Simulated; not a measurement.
# Simulated STM of Pb(311), part 2 of 3

Aim: Tersoff-Hamann images and vacuum spectra of Pb(311).

Plane-wave DFT, r2SCAN, built-in PAW (the session's first sound run).

So far, work function, upper face (eV): step 2 (relaxation) 3.95.

## 3. Images and spectra

This step: plane-wave DFT, r2SCAN, built-in PAW; Tersoff-Hamann images.

In the Tersoff-Hamann model the current follows the density of the states between the Fermi level and the bias, at the tip's place. That density is a faint tail, so the mesh is dense, empty bands are added and converged tightly, and narrow windows give the spectrum.

File input.yaml:

```yaml
crystal:
  lattice:
    - [3.50017857, -1.5e-09, 0.0]
    - [-1.7500892825, 5.8043895008, 0.0]
    - [0.0, 0.0, 25.954886934]
  atoms:
    - { symbol: Pb, position: [0.81818182, 0.63636364, 0.327491313] }
    - { symbol: Pb, position: [0.09090909, 0.18181818, 0.3849942086] }
    - { symbol: Pb, position: [0.3534965463, 0.7129430776, 0.4355306059] }
    - { symbol: Pb, position: [0.6204639656, 0.2507219371, 0.5008541609] }
    - { symbol: Pb, position: [0.8924825691, 0.7903975879, 0.5573186264] }
    - { symbol: Pb, position: [0.1496519757, 0.3185090192, 0.6190154654] }
    - { symbol: Pb, position: [0.4282314939, 0.8646429567, 0.6640852458] }
kpoints:
  mp_grid: { grid: [18, 10, 1] }
hamiltonian:
  xc: r2scan
scf:
  occupations: { method: fermi_dirac, width: 0.05 }
  convergence: { dr2_threshold: 1.0e-09 }
  n_extra_bands: 17
efield:
  axis: 3
  dipole_correction: true
  ramp_position: 0.97
  ramp_width: 0.06
output:
  band_densities:
    - { e_range: [-0.05, 0] }
    - { e_range: [-0.4, 0] }
    - { e_range: [-1.2, 0] }
    - { e_range: [0, 0.05] }
    - { e_range: [0, 0.4] }
    - { e_range: [0, 1.2] }
    - { e_range: [-2.0, -1.8] }
    - { e_range: [-1.8, -1.6] }
    - { e_range: [-1.6, -1.4] }
    - { e_range: [-1.4, -1.2] }
    - { e_range: [-1.2, -1.0] }
    - { e_range: [-1.0, -0.8] }
    - { e_range: [-0.8, -0.6] }
    - { e_range: [-0.6, -0.4] }
    - { e_range: [-0.4, -0.2] }
    - { e_range: [-0.2, 0.0] }
    - { e_range: [0.0, 0.2] }
    - { e_range: [0.2, 0.4] }
    - { e_range: [0.4, 0.6] }
    - { e_range: [0.6, 0.8] }
    - { e_range: [0.8, 1.0] }
    - { e_range: [1.0, 1.2] }
    - { e_range: [1.2, 1.4] }
    - { e_range: [1.4, 1.6] }
    - { e_range: [1.6, 1.8] }
    - { e_range: [1.8, 2.0] }
  band_residual_tolerance: 0.0001
  dos: { projected: true, e_range: [-5, 4] }
  write_potential: true
  write_density: true
  volumetric_format: npy
```

Launch:

```
$ dft run input.yaml --threads 4 --pin off --max-ram 6144MiB --backend cpu --events-out ev --progress --plain --runs-dir out
```

Numbers of over 12 decimals in the logs are rounded to 6 here.

What it wrote:

```text
[...]
Crystal: 7 atoms, lattice volume = 527.310 Å³
Basis set: ecut = 500 eV, 13389 PW (Γ), exchange–correlation on 108×180×768 points (64 copies of the dense FFT grid, shifted against one another)
Bands: 66, of which v1, the nominal top of the filled ones, is band 49 counted from 1 (48 counted from 0)
Symmetry: 1 space group operations
[...]
k-points: 92 of 180 (time reversal used)
[...]
SCF iter   1: F=—  HF=-83445.135857 eV  |F-HF|=—  |Δ(HF+E_count)|=         —  Δρ=4.47e-3  dr2=9.47e-2  dr2_τ=7.27e-3  ethr=1.77e-3  p=-0.006 e·Å  D=-2.17e-3 V/Å  ΔV_dip=0.06 eV  dr2_dipole=7.70e-4  V_vac-E_F(+/−)=3.74/3.68 eV  ⟨swp⟩=7.0  Hψ=26244  notcnv=0  defer=358
[...]
SCF iter   9: F=-83445.138042 eV  HF=-83445.138042 eV  |F-HF|=1.60e-10  |Δ(HF+E_count)|=   3.93e-9  Δρ=2.81e-7  dr2=8.62e-10  dr2_τ=2.01e-11  ethr=1.02e-12  p=-0.005 e·Å  D=-1.59e-3 V/Å  ΔV_dip=0.04 eV  dr2_dipole=2.95e-13  V_vac-E_F(+/−)=3.91/3.87 eV  ⟨swp⟩=17.8  Hψ=36478  notcnv=0
SCF 1 converged in 9 iterations: F = -83445.138042 eV  dr2 = 8.62e-10
[...]
SCF converged after 9 iterations
Free energy (F): -83445.138042 eV
[...]
Internal energy: -83445.114237 eV  (E = F + TS)
E sigma→0 (E₀):  -83445.126139 eV
Entropy (-TS):   -0.023804 eV (-3.401 meV/atom)
Fermi energy:    2.070613 eV
Dipole field:    D = -0.001592 V/Å  (p = -0.004638 e·Å, saw-weighted, corrected)
Work function:   Φ+ = 3.9112 eV   Φ− = 3.8699 eV
[...]
--- Band table (eV; the first three rows and the last of 92) ---
  k-point 0: bands = [... 45 lower, 0.2499, 0.7298, 1.4249, 2.5850, 2.9066, 4.1205, 5.0001, 5.4327, ... 13 higher]
  k-point 1: bands = [... 45 lower, 0.2841, 0.9617, 1.3562, 2.6712, 3.1004, 3.9926, 5.3339, 5.4256, ... 13 higher]
  k-point 2: bands = [... 45 lower, 0.0283, 1.1158, 1.7383, 2.5896, 3.7569, 3.9989, 5.0604, 5.1069, ... 13 higher]
  k-point 91: bands = [... 45 lower, -0.4772, -0.3511, 0.0303, 0.5256, 2.1302, 2.3640, 2.9171, 3.2666, ... 13 higher]
--- Band densities, each state counted as filled ---
  window                                       electrons  max residual (eV)  cut levels
  e_range: [-0.05, 0]                           0.133333             4.9e-6           0
  e_range: [-0.4, 0]                            1.200000             4.9e-6           0
  e_range: [-1.2, 0]                            4.577778             4.9e-6           0
  e_range: [0, 0.05]                            0.200000             1.1e-5           0
  e_range: [0, 0.4]                             1.388889             4.9e-5           0
  e_range: [0, 1.2]                             4.744444             5.0e-5           0
  e_range: [-2, -1.8]                           0.566667             3.5e-6           0
  e_range: [-1.8, -1.6]                         0.911111             3.5e-6           0
  e_range: [-1.6, -1.4]                         0.677778             3.3e-6           0
  e_range: [-1.4, -1.2]                         0.788889             3.2e-6           0
  e_range: [-1.2, -1]                           1.044444             2.8e-6           0
  e_range: [-1, -0.8]                           0.900000             3.7e-6           0
  e_range: [-0.8, -0.6]                         0.788889             3.7e-6           0
  e_range: [-0.6, -0.4]                         0.644444             3.7e-6           0
  e_range: [-0.4, -0.2]                         0.733333             3.7e-6           0
  e_range: [-0.2, 0]                            0.466667             4.9e-6           0
  e_range: [0, 0.2]                             0.600000             4.9e-5           0
  e_range: [0.2, 0.4]                           0.788889             3.3e-5           0
  e_range: [0.4, 0.6]                           0.988889             5.0e-5           0
  e_range: [0.6, 0.8]                           0.744444             3.2e-5           0
  e_range: [0.8, 1]                             1.022222             3.0e-5           0
  e_range: [1, 1.2]                             0.600000             3.3e-5           0
  e_range: [1.2, 1.4]                           1.200000             3.3e-5           0
  e_range: [1.4, 1.6]                           0.533333             3.2e-5           0
  e_range: [1.6, 1.8]                           0.888889             3.4e-5           0
  e_range: [1.8, 2]                             1.344444             3.5e-5           0
```

Run time: 3.6 min. Hardware: 4 threads of Arm Neoverse V2, shared host; peak memory 4.8 GiB.

Numbers from this step:

```yaml
energy_at_zero_smearing: -83445.1261 eV
work_function_upper_face: 3.911 eV
work_function_lower_face: 3.870 eV
dipole_along_the_normal: -0.004638 e·Å
decay_constant_at_minus_0p05_v: 1.110 Å⁻¹
decay_constant_at_minus_0p4_v: 1.125 Å⁻¹
decay_constant_at_minus_1p2_v: 1.149 Å⁻¹
decay_constant_at_plus_0p05_v: 1.158 Å⁻¹
decay_constant_at_plus_0p4_v: 1.131 Å⁻¹
decay_constant_at_plus_1p2_v: 1.056 Å⁻¹
step_between_the_vacuum_levels: 0.04131 eV
```

Tip height over the top atom over a1 and a2. Constant current at the density 2.964e-06 e/Å^3, sample bias +0.05 V.

Ten even steps from '_' (3.17 Å) to '@' (3.70 Å):
```
**************##################################******
############%%%%%%%%%%%%%%%%%%%%%%%%%%%%##############
%%%%%%%%%%%%%%%%%%%%@@@@@@%%%%%%%%%%%%%%%%%%%%%%%%%%%%
%%@@@@@@@@@@@@@@@@@@@@@@@@@@@@@@@@@@@@@@%%%%%%%%%%%%%%
@@@@@@@@@@@@@@@@@@@@@@@@@@@@@@@@@@@@@@@@@@@@@@@@@@@@@@
@@@@@@@@@@@@@@@@@@@@@@@@@@@@@@@@@@@@@@@@@@@@@@@@@@@@@@
@@@@@@@@@@@@@@@@@@@@@@@@@@@@@@@@@@%%%%%%%%%%%%%%%%%%@@
%%%%@@@@@@@@@@@@@@@@@@@@@@%%%%%%%%%%%%%%%%%%%%%%%%%%%%
%%%%%%%%%%%%%%%%%%%%%%%%%%%%########################%%
############################**********************####
************************++++++++++++++++++++++++++****
++++++++++++++++++==================================++
----==--------------------::::::::::::----------------
::::::::::::::::::::....................::::::::::::::
..................__________________..................
....________________________________________..........
__________________________________________............
......__________________________......................
..................................::::::::::::::::::::
::::::::::::::::::::::::::::::------------------------
====------------------================================
++++++++++++++++++++++++++++++++++++++++++++++++++++++
******************************************************
```
Columns: a1 from 0 to 0.963; rows upwards: a2 from 0 to 0.978.

Tip height over the top atom over a1 and a2. Constant current at the density 2.594e-05 e/Å^3, sample bias +0.4 V.

Ten even steps from '_' (3.02 Å) to '@' (3.77 Å):
```
##########%%%%%%%%%%%%%%%%%%%%%%%%%%%%%%%%%%%%%%######
%%%%%%%%%%%%%%@@@@@@@@@@@@@@@@@@@@@@@@@@%%%%%%%%%%%%%%
%%%%@@@@@@@@@@@@@@@@@@@@@@@@@@@@@@@@@@@@@@@@@@%%%%%%%%
@@@@@@@@@@@@@@@@@@@@@@@@@@@@@@@@@@@@@@@@@@@@@@@@@@@@@@
@@@@@@@@@@@@@@@@@@@@@@@@@@@@@@@@@@@@@@@@@@@@@@@@@@@@@@
%%@@@@@@@@@@@@@@@@@@@@@@@@@@@@@@@@@@@@@@@@%%%%%%%%%%%%
%%%%%%%%%%%%@@@@@@@@@@@@@@@@@@%%%%%%%%%%%%%%%%%%%%%%%%
####%%%%%%%%%%%%%%%%%%%%%%%%%%%%%%####################
**################################********************
++****************************++++++++++++++++++++++++
========++++++++++++++================================
------------------------------------::::::::::--------
::::::::::::::::::::::::::..........................::
......................______________________________..
______________________________________________________
______________________________________________________
______________________________________________________
......................................................
::::::::::::::::::::::----------------------------::::
======================================================
++++++++++++++++++++++++****************++++++++++++++
********************######################************
##################%%%%%%%%%%%%%%%%%%%%%%##############
```
Columns: a1 from 0 to 0.963; rows upwards: a2 from 0 to 0.978.

Tip height over the top atom over a1 and a2. Constant current at the density 2.766e-05 e/Å^3, sample bias -0.4 V.

Ten even steps from '_' (2.80 Å) to '@' (3.79 Å):
```
%%%%%%%%%%%%%%%%%%%%%%%%%%%%%%%%%%%%%%%%%%%%%%%%%%%%%%
%%%%%%%%@@@@@@@@@@@@@@@@@@@@@@@@@@@@@@@@@@%%%%%%%%%%%%
@@@@@@@@@@@@@@@@@@@@@@@@@@@@@@@@@@@@@@@@@@@@@@@@@@@@@@
@@@@@@@@@@@@@@@@@@@@@@@@@@@@@@@@@@@@@@@@@@@@@@@@@@@@@@
@@@@@@@@@@@@@@@@@@@@@@@@@@@@@@@@@@@@@@@@@@@@@@@@@@@@@@
@@@@@@@@@@@@@@@@@@@@@@@@@@@@@@@@@@@@@@@@@@@@@@@@@@@@@@
%%@@@@@@@@@@@@@@@@@@@@@@@@@@@@@@@@@@@@%%%%%%%%%%%%%%%%
%%%%%%%%%%%%%%%%%%%%%%%%%%%%%%%%%%%%%%%%%%%%%%%%%%%%%%
##########%%%%%%%%%%%%%%%%############################
********##################****************************
++++++++++++++++++++++++++++++++++++++++++++++++++++++
======================================================
::::--------------------::::::::::::::::::::::::::::::
......................................................
______________________________________________________
______________________________________________________
______________________________________________________
................::::::::::::::::::::::::::::::........
------------------------------------------------------
==================++++++++++++++++++++++++============
++++++++++**************************************++++++
******############################################****
########%%%%%%%%%%%%%%%%%%%%%%%%%%%%%%%%%%%%%%########
```
Columns: a1 from 0 to 0.963; rows upwards: a2 from 0 to 0.978.

Tip height over the top atom over a1 and a2. Constant current at the density 1.030e-04 e/Å^3, sample bias -1.2 V.

Ten even steps from '_' (3.00 Å) to '@' (3.77 Å):
```
####%%%%%%%%%%%%%%%%@@@@@@@@@@@@@@%%%%%%%%%%%%%%%%####
%%%%%%%%%%%%@@@@@@@@@@@@@@@@@@@@@@@@@@@@%%%%%%%%%%%%%%
%%%%%%@@@@@@@@@@@@@@@@@@@@@@@@@@@@@@@@@@@@@@%%%%%%%%%%
%%%%@@@@@@@@@@@@@@@@@@@@@@@@@@@@@@@@@@@@@@@@%%%%%%%%%%
%%%%%%@@@@@@@@@@@@@@@@@@@@@@@@@@@@@@@@@@%%%%%%%%%%%%%%
%%%%%%%%@@@@@@@@@@@@@@@@@@@@@@@@@@%%%%%%%%%%%%%%%%%%%%
##%%%%%%%%%%%%%%%%%%%%%%%%%%%%%%%%%%%%################
############%%%%%%%%%%%%################************##
************############**************++++++++++++****
++++++++++++++++++++++++++++++++++==================++
--============================------------------------
::::::----------------::::::::::::::::::::::::::::::::
..................................____________........
______________________________________________________
______________________________________________________
______________________________________________________
......................................................
::::::::::::::::::::::::::::::::::::::::::::::::::::::
--------------------========================----------
==============++++++++++++++++++++++++++++++++++======
++++++++++****************************************++++
**********######################################******
##########%%%%%%%%%%%%%%%%%%%%%%%%%%%%%%%%%%##########
```
Columns: a1 from 0 to 0.963; rows upwards: a2 from 0 to 0.978.

Density over a1 and a2. Constant height 3.5 Å over the top atom, sample bias -0.05 V.

Ten even steps from '0' (1.18 × 1e-6 e/Å³) to '9' (7.12 × 1e-6 e/Å³):
```
555555566666777777776666555
666666777788888888887777766
777777888899999999988888777
888888899999999999999888888
888888899999999999999888888
778888888999999999888888877
777777788888888888877777777
666666667777777776666666666
555555555555555555555555555
444444444444444444444444444
333333333333333333333333333
222222222222222222222222222
111111111111111111111111111
000000000000000000000000000
000000000000000000000000000
000000000000000000000000000
000000000000000000000000000
000000000000000000000000000
000000000011111111111111110
111111111112222222222222111
222222222233333333333333322
333333344444445555544444443
444445555566666666666655555
```
Columns: a1 from 0 to 0.963; rows upwards: a2 from 0 to 0.978.

Table of local density of states 4 A over the top atom by energy, zero at the Fermi level; values in e/(Å³ eV):

```csv
energy (eV),mean over the cell,over Pb (atom 7)
-1.90,5.1e-6,9.0e-6
-1.70,9.2e-6,1.6e-5
-1.50,1.2e-5,2.2e-5
-1.30,1.4e-5,2.4e-5
-1.10,1.6e-5,2.9e-5
-0.90,2.5e-5,5.0e-5
-0.70,3.4e-5,5.8e-5
-0.50,4.3e-5,7.0e-5
-0.30,2.3e-5,4.2e-5
-0.10,2.2e-5,3.7e-5
-0.03,2.4e-5,4.0e-5
0.03,1.9e-5,2.4e-5
0.10,1.8e-5,2.9e-5
0.30,2.4e-5,4.0e-5
0.50,3.4e-5,5.4e-5
0.70,3.5e-5,5.7e-5
0.90,6.6e-5,1.1e-4
1.10,4.0e-5,7.5e-5
1.30,1.2e-4,1.9e-4
1.50,6.8e-5,1.1e-4
1.70,1.5e-4,2.1e-4
1.90,5.4e-4,7.6e-4
```

States from 0 to 1.2 eV. Planar mean of the window's density against height over the top atom:

```csv
height over the top atom (Å),planar mean of the window's density (e/Å³)
1.50,0.00663
1.75,0.00429
2.00,0.00268
2.25,0.00164
2.50,9.9e-4
2.75,6.0e-4
3.00,3.6e-4
3.25,2.1e-4
3.50,1.2e-4
3.75,7.3e-5
4.00,4.3e-5
4.25,2.5e-5
4.50,1.5e-5
4.75,8.9e-6
5.00,5.2e-6
5.25,3.1e-6
5.50,1.8e-6
5.75,1.1e-6
6.00,6.5e-7
6.25,3.9e-7
6.50,2.4e-7
6.75,1.4e-7
7.00,8.6e-8
```

Projected DOS per atom over height of the atomic layer and energy from the Fermi level. Layers: Pb Pb Pb Pb Pb Pb Pb from below.

Values in states/eV, 22 rows by 7 columns, each cell a mean:
```
0.52 0.59 0.75 0.68 0.76 0.53 0.59
0.74 0.72 0.80 0.73 0.83 0.59 0.81
0.81 0.73 0.67 0.66 0.75 0.63 0.80
0.77 0.72 0.64 0.73 0.60 0.78 0.69
0.91 0.91 0.62 0.79 0.68 0.92 0.83
0.81 0.52 0.62 0.61 0.65 0.59 0.65
0.77 0.46 0.60 0.68 0.54 0.51 0.62
0.77 0.53 0.49 0.60 0.44 0.54 0.71
0.72 0.67 0.46 0.56 0.44 0.72 0.67
0.56 0.45 0.36 0.35 0.35 0.47 0.53
0.57 0.47 0.38 0.32 0.40 0.48 0.59
0.78 0.48 0.47 0.34 0.50 0.50 0.71
0.86 0.65 0.54 0.54 0.57 0.61 0.75
0.57 0.61 0.48 0.58 0.48 0.56 0.57
0.51 0.65 0.58 0.67 0.59 0.64 0.55
0.68 0.83 0.94 0.89 0.93 0.86 0.75
0.40 0.53 0.64 0.62 0.62 0.53 0.41
0.24 0.33 0.38 0.40 0.38 0.33 0.26
0.13 0.18 0.23 0.28 0.24 0.17 0.15
0.01 0.02 0.03 0.03 0.03 0.02 0.01
0.00 0.00 0.00 0.00 0.00 0.00 0.00
0.00 0.00 0.00 0.00 0.00 0.00 0.00
```
Columns: height of the atomic layer (Å) from 8.5 to 17.2 (not evenly spaced); rows upwards: energy from the Fermi level (eV) from -4.97 to 3.92.

(Continued in part 3 of 3.)

[Logs are printed without paths, hosts, clocks, repeated set-up lines and the standing remarks that a program may print on its own settings, such as how far it seeks lower states.]

[Hosts, paths, dates, database ids (printed as entryN), source tags and the programs' standing remarks are cut or masked in the printed files.]
